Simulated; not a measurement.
Entries from a set of simulations; values are calculated unless marked as measured.

```
! title: (ZnSe)2(BeTe)1 [001] superlattice, started as zinc blende: from the cell to its phonons
! method: DFT PBE, scalar-relativistic, plane waves, PAW
! program: unnamed code
! settings of one run: cutoff 420 eV, 8×8×8 k-mesh, fixed occupations
! cost: 1 run, 15 min in all on 8 threads of Arm Neoverse N1, shared host (the runs of this entry)
! notes: The structure was built from a prototype and need not be the compound’s stable phase. The program’s warnings: symmetry narrowed by fft grid. Spin-orbit coupling is left out, which can matter for the heavy elements here. The starting cell was built on a prototype and not taken from a measurement, so the phase need not exist. These are harmonic frequencies at zero temperature: anharmonic shifts, linewidths and thermal expansion are left out.
! space group (within 0.01 Å): Imm2
! volume per atom: 23.2 Å³
! gap on the k-mesh: 1.37 eV
! highest optical mode at the zone centre (no LO-TO term): 477 cm⁻¹
! lowest optical zone-centre mode: 62.4 cm⁻¹
! imaginary modes at Γ (the only wavevector solved): none
CELL_PARAMETERS angstrom
2.85437 2.85437 0.00000
-2.83856 2.83856 0.00000
2.84646 0.00791 8.60831
ATOMIC_POSITIONS crystal
Be 0.67484 0.32516 0.65033
Se 0.41268 0.08732 0.17464
Se 0.74375 0.75625 0.51250
Te 0.09415 0.40585 0.81170
Zn 0.99630 0.00370 0.00741
Zn 0.32829 0.67171 0.34343
```

[Logs are printed without paths, hosts, clocks, repeated set-up lines and the standing remarks that a program may print on its own settings, such as how far it seeks lower states.]

[Hosts, paths, dates, database ids (printed as entryN), source tags and the programs' standing remarks are cut or masked in the printed files.]
